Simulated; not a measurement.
## 1T-GeBr2 monolayer: gap against applied field, fitted and tested on a withheld row

System: 1T-GeBr2 monolayer, 2 Br and 1 Ge in the cell. Cell as run: a = 4.002, b = 4.002, c = 21.252 Å, angles 90.0, 90.0, 120.0°, 3 atoms. From the study “1T-GeBr2 monolayer in a perpendicular field”.

Method: plane-wave DFT, PBE-D3(BJ), built-in PAW; response to a field along the normal, atoms held. The program's warnings: xc potential rough in thin density. Semilocal functionals give gaps that are too small, and excitons are not included. The field series itself is without spin-orbit coupling.

The smaller of the gaps on the path and on the k-mesh, counted as 0 under 0.03 eV.

Computed values, one withheld:

```tsv
applied field (V/Å)	gap (eV)
-0.3	2.3634
-0.1	2.3646
0	?
0.1	2.3646
0.5	2.3610
```

Choose a law, fit it, and give the withheld gap (applied field = 0 V/Å).

**Law.** A field shifts band edges to first order where they sit on different layers and to second order through mixing, so the gap is fitted as a parabola in the field. In symbols, E_g = c0 + c1 F + c2 F², with gap in eV.

**Fit.** Least squares on 4 rows gives c0 = 2.36475, c1 = 0 and c2 = -0.015.

```tsv
applied field (V/Å)	computed	fit	computed − fit
-0.3	2.3634	2.36340	0.00000
-0.1	2.3646	2.36460	0.00000
0.1	2.3646	2.36460	0.00000
0.5	2.3610	2.36100	0.00000
```

The linear term is 0 eV per V/Å and the quadratic one -0.015 eV per (V/Å)².

**Prediction.** At applied field = 0 V/Å the law predicts 2.36475 eV. The computed value is 2.3647 eV, within one unit of its last digit of the prediction. The row lies between fitted rows, so this is an interpolation.

Wall times in the study that this comes from, which may hold more runs than are used here (PBE-D3(BJ), GeBr2, 3 atoms, k-mesh 18×18×1, cutoff 420 eV), all on 4 threads of AMD EPYC 9R14 (Zen 4), shared host:

| run | runs | wall time |
| --- | --- | --- |
| SCF, bands and DOS | 2 | 8 to 8.4 s each |
| SCF and bands | 3 | 4.9 to 5.2 s each |

[Logs are printed without paths, hosts, clocks, repeated set-up lines and the standing remarks that a program may print on its own settings, such as how far it seeks lower states.]

[Hosts, paths, dates, database ids (printed as entryN), source tags and the programs' standing remarks are cut or masked in the printed files.]

[Maps of the electrostatic potential energy from the program leave out the sawtooth potential of an applied field or a dipole correction, so their vacuum need not be flat; planar profiles and work functions include it.]
